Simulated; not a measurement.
Entries from a set of simulations; values are calculated unless marked as measured.

### 5-layer 1T-HfSSe (AA) in a perpendicular field

The cell holds 15 atoms: 5 Se, 5 Hf and 5 S. Its edges and angles: a = 3.664 Å, b = 3.664 Å, c = 44.804 Å, α = 90.0°, β = 90.0°, γ = 120.0°. Regions: layer 1: 1T-HfSSe, 3 atoms (1 Se, 1 Hf and 1 S); layer 2: 1T-HfSSe, 3 atoms (1 Se, 1 Hf and 1 S); layer 3: 1T-HfSSe, 3 atoms (1 Se, 1 Hf and 1 S); layer 4: 1T-HfSSe, 3 atoms (1 Se, 1 Hf and 1 S); layer 5: 1T-HfSSe, 3 atoms (1 Se, 1 Hf and 1 S). Vacuum lies along c.

* method: plane-wave DFT, PBE-D3(BJ), built-in PAW (and 1 further level or step)
* program: unnamed code
* settings of one run: cutoff 420 eV, 18×18×1 k-mesh, Fermi-Dirac occupations, smearing width 0.02585 eV, 5 layers, stack 5-layer 1T-HfSSe (AA), PAW set soft 2
* cost: 9 runs, 41 min in all on 4 threads of Intel Xeon Platinum 8488C (Sapphire Rapids), shared host (the runs of this entry)
* notes: The program’s warnings: xc potential rough in thin density. Semilocal functionals give gaps that are too small, and excitons are not included. Spin-orbit coupling is left out, which matters for the bands of elements this heavy.
* gap without field: 0.560 eV
* ionisation energy, upper face: 5.70 eV
* electron affinity, upper face: 5.14 eV
* step between the vacuum levels: 0.0635 eV
* equivalent conductor thickness, atoms held: 25.1 Å

The induced dipole equals that of a perfect conductor 25.12 Å thick, while the outer atoms lie 26.80 Å apart; an out-of-plane ε follows only once a thickness t is chosen, by 1 − 1/ε = 25.12 Å / t. The two faces differ: the vacuum level above lies 0.06 eV higher than the one below.

[Hosts, paths, dates, database ids (printed as entryN), source tags and the programs' standing remarks are cut or masked in the printed files.]

[Maps of the electrostatic potential energy from the program leave out the sawtooth potential of an applied field or a dipole correction, so their vacuum need not be flat; planar profiles and work functions include it.]
